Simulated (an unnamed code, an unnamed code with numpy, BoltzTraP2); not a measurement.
# Carriers in KLiCl2 (invented, CuAu-ordered zincblende type), part 3 of 4

Aim: where do the bands of KLiCl2 (invented, CuAu-ordered zincblende type) have their extrema, how heavy are electrons and holes, and what Seebeck coefficient follows?

unnamed code; DFT PBEsol, scalar-relativistic, plane waves, PAW.

So far, gap on the ground-state mesh (eV): step 2 (a first look on a coarse mesh) 4.89; step 3 (rough relaxation) 4.70; step 4 (relaxation) 4.70; step 5 (tight relaxation) 4.72. The relaxed cell has a = 4.296, c = 6.331 Å (conventional setting).

## 9. Effective masses

The curvature is taken from levels at small steps around each extremum, in 13 directions and at two step lengths.

The input, input.yaml:

```yaml
crystal:
  lattice:
    - [4.2958992969, 0.0, 0.0]
    - [0.0, 4.2958992969, 0.0]
    - [0.0, 0.0, 6.3314690838]
  atoms:
    - { symbol: Li, position: [0.0, 0.0, 0.0] }
    - { symbol: K, position: [0.5, 0.5, 0.5] }
    - { symbol: Cl, position: [0.0, 0.5, 0.1799763204] }
    - { symbol: Cl, position: [0.5, 0.0, 0.8200236796] }
kpoints:
  mp_grid: { grid: [6, 6, 4] }
hamiltonian:
  xc: pbesol
scf:
  occupations: { method: gaussian, width: 0.01 }
  n_extra_bands: 10
output:
  eigenvalues: true
  eigenstates:
    kpoints:
      - [0.0, 0.0, 0.0]
      - [0.005469709, 0.0, 0.0]
      - [0.0, 0.005469709, 0.0]
      - [0.0, 0.0, 0.008061477]
      - [0.003867668, 0.003867668, 0.0]
      - [0.003867668, -0.003867668, 0.0]
      - [0.003867668, 0.0, 0.005700325]
      - [0.003867668, 0.0, -0.005700325]
      [... 151 more points cut here ...]
checkpoint:
  read: start.run
  write: ck
  compress: false
  write_wavefunctions: false
  write_every: 100000
```

On the command line:

```console
$ dft run input.yaml --threads 2 --pin off --max-ram 5120MiB --backend cpu --events-out ev --progress --plain --runs-dir out
```

Numbers of over 12 decimals in the logs are rounded to 6 here.

Log:

```text
[...]
Crystal: 4 atoms, lattice volume = 116.846 Å³
Basis set: ecut = 420 eV, 2269 PW (Γ)
Bands: 23, of which v1, the nominal top of the filled ones, is band 13 counted from 1 (12 counted from 0)
Symmetry: 8 space group operations
[...]
k-points: 30 of 144 (time reversal used)
[...]
SCF iter   3: F=-3847.775422 eV  HF=-3847.775422 eV  |F-HF|=2.80e-9  |Δ(HF+E_count)|=   3.09e-9  Δρ=3.99e-7  dr2=1.04e-10  ethr=1.26e-12  ⟨swp⟩=1.0  Hψ=1765  notcnv=0
SCF 1 converged in 3 iterations: F = -3847.775422 eV  dr2 = 1.04e-10
[...]
SCF converged after 3 iterations
Free energy (F): -3847.775422 eV
[...]
Internal energy: -3847.775422 eV  (E = F + TS)
E sigma→0 (E₀):  -3847.775422 eV
Fermi energy:    2.125302 eV
[...]
--- Band table (eV; the first three rows and the last of 30) ---
  k-point 0: bands = [... 9 lower, -1.0713, -0.4969, -0.3103, -0.3103, 4.4850, 5.9226, 7.5853, 9.5493, ... 6 higher]
  k-point 1: bands = [... 9 lower, -1.0959, -0.6536, -0.2820, -0.2820, 4.8917, 6.1405, 7.5183, 9.1694, ... 6 higher]
  k-point 2: bands = [... 9 lower, -1.1190, -0.8592, -0.2553, -0.2553, 5.4774, 6.3246, 7.3053, 8.5713, ... 6 higher]
  k-point 29: bands = [... 9 lower, -1.0990, -0.8489, -0.8489, -0.5331, 6.8390, 6.8514, 6.8514, 9.9062, ... 6 higher]
```

It took 15 s on 2 threads of Arm Neoverse V2, shared host; peak memory 0.45 GiB.

Numbers from this step:

* gap: 4.719 eV
* least direct gap at the extrema: 4.795 eV

Principal masses from central differences at 0.008 and 0.03 1/Å; none where several bands meet, where no mass tensor could be fitted or where the gap at the point is too small for a parabola. Band extrema:

```csv
band,point,k1,k2,k3,valleys in the zone,degeneracy,E - E_VBM (eV),direct gap there (eV),m1 (m_e),m2 (m_e),m3 (m_e),DOS mass of one valley (m_e),conductivity mass (m_e),non-parabolicity (1/eV)
conduction,Γ,0,0,0,1,1,4.719,4.795,0.52,0.543,0.543,0.535,0.535,-
valence,Γ-M 0.82,0.4096,0.4096,0,4,1,0,6.604,2.09,24.8,63.6,14.9,5.62,-
valence,Z,0,0,-0.5,1,2,-0.0217,5.733,-,-,-,-,-,-
```

Cartesian directions of the cell. Directional masses, by row:

```csv
band,point,branch from the edge,offset from the edge (eV),m along 100 (m_e),m along 010 (m_e),m along 001 (m_e),m along 110 (m_e),m along 101 (m_e),m along 011 (m_e),m along 111 (m_e)
conduction,Γ,1,0,0.543,0.543,0.52,0.543,0.531,0.531,0.535
valence,Γ-M 0.82,1,0,35.4,35.4,2.09,-,3.95,3.95,5.89
valence,Z,1,0,10.3,10.3,7.32,4.55,8.57,8.57,5.23
valence,Z,2,0,2.67,2.67,7.32,3.96,3.9,3.9,4.65
```

The band alignment (eV, zero at the valence-band maximum):

```csv
,energy (eV)
conduction Γ,4.72
valence Γ-M 0.82,0.00
valence Z,-0.02
valence Z,-0.02
```

The refined gap is 4.719 eV, within a few meV of the value on the ground-state mesh.

## 10. Boltzmann transport at constant relaxation time

Boltzmann transport with one relaxation time: doping only moves the chemical potential, and τ drops out of the Seebeck and Hall coefficients.

This step: DFT PBEsol, scalar-relativistic, plane waves, PAW (unnamed code with numpy post-processing).

This step gave:

| Quantity | Value |
| --- | --- |
| hole density-of-states mass at 300 K | 20.1 m_e, all valleys |
| electron density-of-states mass at 300 K | 0.542 m_e, all valleys; rough where light |
| gap used | 4.719 eV |

Rigid bands, constant relaxation time; rows that the mesh does not resolve are left out; y agrees with x. Transport, by row, the first 40 of 48 rows:

```csv
T (K),"doping (cm^-3, + holes)",mu - E_VBM (eV),S x (uV/K),S z (uV/K),sigma/tau x (1/(Ω m s)),sigma/tau z (1/(Ω m s)),kappa_e/tau x (W/(m K s)),kappa_e/tau z (W/(m K s)),S² sigma/tau x (W/(m K² s)),S² sigma/tau z (W/(m K² s)),"R_H, B along z (cm³/C)",Lorenz number (1e-8 V²/K²),conductivity mass (m_e),minority/majority carriers,mean S with tau ~ 1/DOS (uV/K)
300,-1.00e21,5.298,-17.9,-16,3.82e19,3.73e19,2.78e14,2.70e14,1.22e10,9.54e9,-0.00625,2.42,0.744,2.20e-89,-5.1
300,-3.00e20,5,-37.9,-36.8,1.35e19,1.38e19,9.58e13,9.80e13,1.93e10,1.88e10,-0.0208,2.37,0.622,7.70e-84,-20.2
300,-1.00e20,4.856,-74.5,-73.7,4.78e18,4.98e18,3.21e13,3.33e13,2.65e10,2.71e10,-0.0625,2.23,0.582,6.10e-81,-47.9
300,-3.00e19,4.773,-141.8,-141.7,1.48e18,1.55e18,9.06e12,9.42e12,2.98e10,3.11e10,-0.208,2.04,0.563,5.00e-79,-104.6
300,-1.00e19,4.727,-222.5,-222.8,4.99e17,5.21e17,2.89e12,3.00e12,2.47e10,2.59e10,-0.625,1.92,0.556,8.70e-78,-179.8
300,-3.00e18,4.69,-320.8,-321.3,1.51e17,1.57e17,8.47e11,8.79e11,1.55e10,1.62e10,-2.08,1.87,0.553,1.20e-76,-275.2
300,-1.00e18,4.66,-413.8,-414.4,5.03e16,5.24e16,2.80e11,2.91e11,8.61e9,9.00e9,-6.24,1.86,0.553,1.20e-75,-367.3
300,-1.00e17,4.6,-611.5,-612.1,5.03e15,5.24e15,2.80e10,2.90e10,1.88e9,1.96e9,-62.4,1.85,0.552,1.20e-73,-564.5
300,1.00e17,0.2592,1073,1006,2.00e14,4.26e14,7.54e8,1.23e9,2.30e8,4.30e8,44.1,1.1,10.2,1.20e-73,1007
300,1.00e18,0.1997,874.3,807.3,2.00e15,4.26e15,7.54e9,1.23e10,1.53e9,2.77e9,4.41,1.1,10.2,1.20e-75,808.4
300,3.00e18,0.1713,779.6,712.6,6.00e15,1.28e16,2.26e10,3.68e10,3.65e9,6.48e9,1.47,1.1,10.2,1.40e-76,713.8
300,1.00e19,0.1401,675.9,608.9,2.00e16,4.25e16,7.54e10,1.23e11,9.14e9,1.58e10,0.441,1.1,10.2,1.20e-77,610.1
300,3.00e19,0.1116,581.2,514.3,6.00e16,1.27e17,2.26e11,3.68e11,2.03e10,3.37e10,0.147,1.11,10.3,1.30e-78,515.7
300,1.00e20,0.0802,477.5,410.8,2.00e17,4.21e17,7.54e11,1.22e12,4.56e10,7.10e10,0.0439,1.11,10.3,1.20e-79,412.7
300,3.00e20,0.0511,382.8,316.9,6.01e17,1.23e18,2.26e12,3.63e12,8.81e10,1.24e11,0.0145,1.12,10.4,1.30e-80,320.2
300,1.00e21,0.0174,279,215.9,2.00e18,3.81e18,7.54e12,1.17e13,1.56e11,1.77e11,0.0042,1.14,10.8,1.10e-81,224.6
600,-1.00e21,5.293,-35.9,-31.4,3.79e19,3.68e19,5.41e14,5.09e14,4.89e10,3.63e10,-0.00626,2.36,0.751,2.00e-44,-10.5
600,-3.00e20,4.991,-73.9,-72,1.33e19,1.36e19,1.77e14,1.79e14,7.24e10,7.03e10,-0.0208,2.22,0.632,2.30e-41,-42.5
600,-1.00e20,4.839,-133.4,-132,4.68e18,4.85e18,5.75e13,5.89e13,8.34e10,8.46e10,-0.0625,2.04,0.595,1.30e-39,-93.7
600,-3.00e19,4.738,-220.3,-219.3,1.44e18,1.50e18,1.66e13,1.70e13,6.99e10,7.21e10,-0.208,1.91,0.579,3.10e-38,-174.6
600,-1.00e19,4.669,-309.5,-308.7,4.84e17,5.04e17,5.43e12,5.57e12,4.63e10,4.80e10,-0.625,1.86,0.575,3.50e-37,-261.4
600,-3.00e18,4.603,-411.2,-410.5,1.46e17,1.52e17,1.62e12,1.66e12,2.46e10,2.55e10,-2.08,1.84,0.573,4.20e-36,-362.1
600,-1.00e18,4.545,-505.3,-504.6,4.85e16,5.06e16,5.38e11,5.52e11,1.24e10,1.29e10,-6.25,1.84,0.573,3.90e-35,-455.9
600,-1.00e17,4.425,-703.5,-702.8,4.86e15,5.06e15,5.37e10,5.51e10,2.40e9,2.50e9,-62.5,1.83,0.572,3.90e-33,-654
600,1.00e17,0.5673,1116,1064,1.77e14,2.36e14,1.17e9,1.01e9,2.20e8,2.66e8,8.82,0.947,14.4,3.90e-33,-
600,1.00e18,0.4482,917.5,865.2,1.77e15,2.36e15,1.17e10,1.01e10,1.49e9,1.76e9,0.881,0.947,14.4,3.90e-35,915.5
600,3.00e18,0.3914,822.8,770.5,5.30e15,7.06e15,3.51e10,3.02e10,3.59e9,4.19e9,0.294,0.947,14.4,4.40e-36,820.9
600,1.00e19,0.3292,719,666.7,1.77e16,2.35e16,1.17e11,1.01e11,9.13e9,1.05e10,0.0879,0.947,14.4,3.90e-37,717.1
600,3.00e19,0.2723,624.3,572.1,5.30e16,7.05e16,3.51e11,3.02e11,2.06e10,2.31e10,0.0291,0.948,14.4,4.40e-38,622.5
600,1.00e20,0.2098,520.5,468.3,1.76e17,2.34e17,1.17e12,1.01e12,4.78e10,5.14e10,0.00851,0.95,14.4,3.90e-39,519
600,3.00e20,0.1523,425.7,373.6,5.28e17,6.95e17,3.52e12,3.01e12,9.58e10,9.70e10,0.00263,0.957,14.5,4.30e-40,425.1
600,1.00e21,0.0876,321.4,269.8,1.75e18,2.23e18,1.19e13,9.96e12,1.81e11,1.63e11,5.68e-4,0.98,14.7,3.70e-41,323.6
900,-1.00e21,5.283,-54.2,-45.1,3.74e19,3.58e19,7.79e14,6.80e14,1.10e11,7.28e10,-0.00629,2.25,0.765,2.30e-29,-16.7
900,-3.00e20,4.976,-105.8,-102.4,1.30e19,1.32e19,2.46e14,2.41e14,1.45e11,1.38e11,-0.0209,2.08,0.647,4.10e-27,-64.6
900,-1.00e20,4.811,-177.2,-174.7,4.56e18,4.69e18,8.01e13,8.00e13,1.43e11,1.43e11,-0.0627,1.93,0.612,1.00e-25,-130.4
900,-3.00e19,4.686,-271,-268.8,1.40e18,1.44e18,2.35e13,2.36e13,1.03e11,1.04e11,-0.209,1.85,0.599,1.70e-24,-220.8
900,-1.00e19,4.591,-362.5,-360.5,4.68e17,4.85e17,7.77e12,7.81e12,6.15e10,6.30e10,-0.627,1.83,0.595,1.80e-23,-311.1
900,-3.00e18,4.494,-465.2,-463.2,1.41e17,1.46e17,2.32e12,2.33e12,3.05e10,3.13e10,-2.09,1.82,0.594,2.00e-22,-413.3
900,-1.00e18,4.408,-559.5,-557.6,4.70e16,4.86e16,7.74e11,7.78e11,1.47e10,1.51e10,-6.27,1.81,0.593,1.80e-21,-507.5
900,-1.00e17,4.229,-757.8,-755.9,4.70e15,4.86e15,7.73e10,7.77e10,2.70e9,2.78e9,-62.7,1.81,0.593,1.90e-19,-705.7
```

Mean of the diagonal. Table of Seebeck coefficient by p-type doping:

```csv
p-type doping (cm^-3),300 K (μV/K),600 K (μV/K),900 K (μV/K)
1.0e17,1050,1098,1121
1.0e18,852,900,923
3.0e18,757,805,828
1.0e19,654,702,724
3.0e19,559,607,630
1.0e20,455,503,526
3.0e20,361,408,431
1.0e21,258,304,327
```

The density of states has structure finer than the step of the table below, so its rows give means over 0.25 eV, whole bins alone (the curve runs from -1.5 to 6.18 eV). Peaks (eV: height): -1.420: 9.54, -1.100: 15.2, -0.340: 17.2, -0.060: 29.5.

Density of states against energy, zero at the valence-band maximum; means over each step:

```csv
energy (eV),density of states (states/eV/cell)
-1.25,5.49
-1.00,11.2
-0.75,4.28
-0.50,6.40
-0.25,9.20
0.00,8.19
0.25,0
0.50,0
0.75,0
1.00,0
1.25,0
1.50,0
1.75,0
2.00,0
2.25,0
2.50,0
2.75,0
3.00,0
3.25,0
3.50,0
3.75,0
4.00,0
4.25,0
4.50,0
4.75,0.0556
5.00,0.197
5.25,0.329
5.50,0.504
5.75,0.791
6.00,0.932
```

Settings: bands on 14×14×10 points, 1388 star functions (5 a point), sums on 81×81×55; no shift of the gap.

The thermal density-of-states mass of electrons, 0.54 mₑ, agrees with 0.54 mₑ from the curvature and the valley count.

## 11. The same bands in BoltzTraP2

BoltzTraP2 reads the same dense bands, as an independent check.

This step: DFT PBEsol, scalar-relativistic, plane waves, PAW; rigid bands, constant relaxation time (BoltzTraP2 26.3.1).

On the command line:

```console
$ btp2 -vv -n 2 interpolate -m 5 -e -0.16 -E 0.16 boltztrap.boltztrap
$ btp2 -vv -n 2 integrate interpolation.bt2 200:900:200
```

Log:

```text
[... loader messages cut ...]
INFO    │ successfully loaded a VASP calculation
INFO    │ Fermi energy: 0.078117
INFO    │ Number of independent second-order linear response tensors: 2
INFO    │ Nvalence (before BANDANA) = 26.0
INFO    │ BANDANA output
INFO    │ 7 -0.064318 -0.042302 True
INFO    │ 8 -0.056942 -0.039368 True
INFO    │ 9 -0.045636 -0.032723 True
INFO    │ 10 -0.031575 -0.017296 True
INFO    │ 11 -0.031519 -0.00938062 True
INFO    │ 12 -0.019590 -0.00858935 True
INFO    │ 13 0.164822 0.251328 True
INFO    │ 14 0.217653 0.277504 True
INFO    │ Nvalence (after BANDANA chops off low and high lying bands) = 12.0
INFO    │ there are 216 irreducible k points in the input
INFO    │ 1080 irreducible k points have been requested
INFO    │ 16 unique rotations
INFO    │ 17280 total k points in the sphere
INFO    │ 1310 irreducible k points have been generated
INFO    │ the interpolation took 0.146 s
INFO    │ about to save the results to <dir>
INFO    │ saving the results took 0.0501 s
INFO    │ successfully loaded a BT2 calculation
INFO    │ Fermi energy: 0.078117
INFO    │ sucessfully loaded interpolation.bt2
INFO    │ rebuilding the bands took 0.218 s
INFO    │ computing the DOS took 0.115 s
INFO    │ smoothing the DOS took 0.000825 s
INFO    │ Temperatures: [200. 400. 600. 800.]
INFO    │ Fermi level from DFT: 0.078117
INFO    │ Refined Fermi level: 0.078125
INFO    │ Intrinsic chemical potential for each T: [0.07812542 0.07812542 0.07812542 0.07812542]
INFO    │ Chemical potentials: [-4.10196304e-02 -4.07031761e-02 -4.03867218e-02 -4.00702675e-02
INFO    │  ...
INFO    │ computing the FD moments took 0.38 s
INFO    │ trace output file: interpolation.trace
INFO    │ conductivity/seebeck output file: interpolation.condtens
INFO    │ Hall coefficient output file: interpolation.halltens
INFO    │ JSON output file: interpolation.btj
```

Wall time 4.1 s (2 threads); peak memory 0.51 GiB; 4.4 s of CPU time.

(Continued in part 4 of 4.)

[Launcher and loader lines and one remark on files are left out of these logs.]

[Logs are printed without paths, hosts, clocks, repeated set-up lines and the standing remarks that a program may print on its own settings, such as how far it seeks lower states.]

[Hosts, paths, dates, database ids (printed as entryN), source tags and the programs' standing remarks are cut or masked in the printed files.]
